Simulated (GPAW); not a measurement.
## C8 chain between two W chains: current against bias, fitted and tested on a withheld row

System: C8 chain between two W chains, 16 W and 8 C in the cell. Cell as run: a = 9.000, b = 9.000, c = 46.186 Å, angles 90.0, 90.0, 90.0°, 24 atoms. From the study “A C8 chain between two W chains: relaxation, then transmission at several levels”.

Method: GPAW LCAO, PAW setups; relaxation of the junction within the symmetry of its start, lead ends held; GPAW LCAO, PAW setups; Landauer transmission from Green's functions with principal layers (ASE), zero bias (GPAW 26.7.0). Settings shared by all rows: DZP basis, PBE, grid spacing 0.2 Å, smearing width 0.1 eV, energies (-2, 2, 0.025) eV, broadening 0.0001 eV, 1×1×2 SCF mesh, 10 k-points along the leads, period 11.25 Å, temperature 300 K, carbon atoms 8. The leads kept an estimated spacing and the cell its length, so the junction may be under some tension or compression. The geometry comes from the orbital basis, which tends to overbind, and kept the symmetry of the start, so a structure of lower symmetry may lie lower. The run had no spin polarisation, so a magnetic state, which chains and small molecules with open shells often have, wasn't tested. Spin-orbit coupling is left out, which matters for the heavy atoms here. The currents use the zero-bias T(E) throughout, which holds only while the bias is small against the distance to the nearest feature.

Current through one cell, from the zero-bias transmission. not self-consistent under bias; the bias window is split evenly.

Computed values, one withheld:

```csv
bias (V),current (μA)
0.1,6.0
0.2,12.1
0.5,30.5
1,?
1.5,102.4
2,155.3
```

Q: What current should the row at bias = 1 V hold? Fit a suitable law to the other rows.

**Law.** With a transmission fixed at zero bias and a window split evenly, the current is odd in the bias: the first term is the conductance and the next ones follow the change of the transmission across the window. In symbols, I = c1 V + c3 V³ + c5 V⁵, with current in μA.

**Fit.** Least squares on 5 rows gives c1 = 60.343, c3 = 2.4869 and c5 = 0.45997.

| bias (V) | computed | fit | computed − fit |
| --- | --- | --- | --- |
| 0.1 | 6.0 | 6.04 | -0.04 |
| 0.2 | 12.1 | 12.09 | 0.01 |
| 0.5 | 30.5 | 30.50 | 0.00 |
| 1.5 | 102.4 | 102.40 | 0.00 |
| 2 | 155.3 | 155.30 | 0.00 |

In this fit the linear term is a conductance of 0.779 G₀ (G₀ = 77.48 μS).

**Prediction.** At bias = 1 V the law predicts 63.29 μA. The computed value is 63.1 μA, 0.19 below the prediction (0.3 % of it). The row lies between fitted rows, so this is an interpolation. The miss is 11 times the rms residual of the fit, 0.02.

Measured cost: 5.9 min on 1 thread of Arm Neoverse V1, shared host (GPAW, transmission, PBE, LCAO, W2C, 24 atoms, k-mesh 1×1×2, basis dzp, transverse mesh 1×1).

[Logs are printed without paths, hosts, clocks, repeated set-up lines and the standing remarks that a program may print on its own settings, such as how far it seeks lower states.]

[Hosts, paths, dates, database ids (printed as entryN), source tags and the programs' standing remarks are cut or masked in the printed files.]
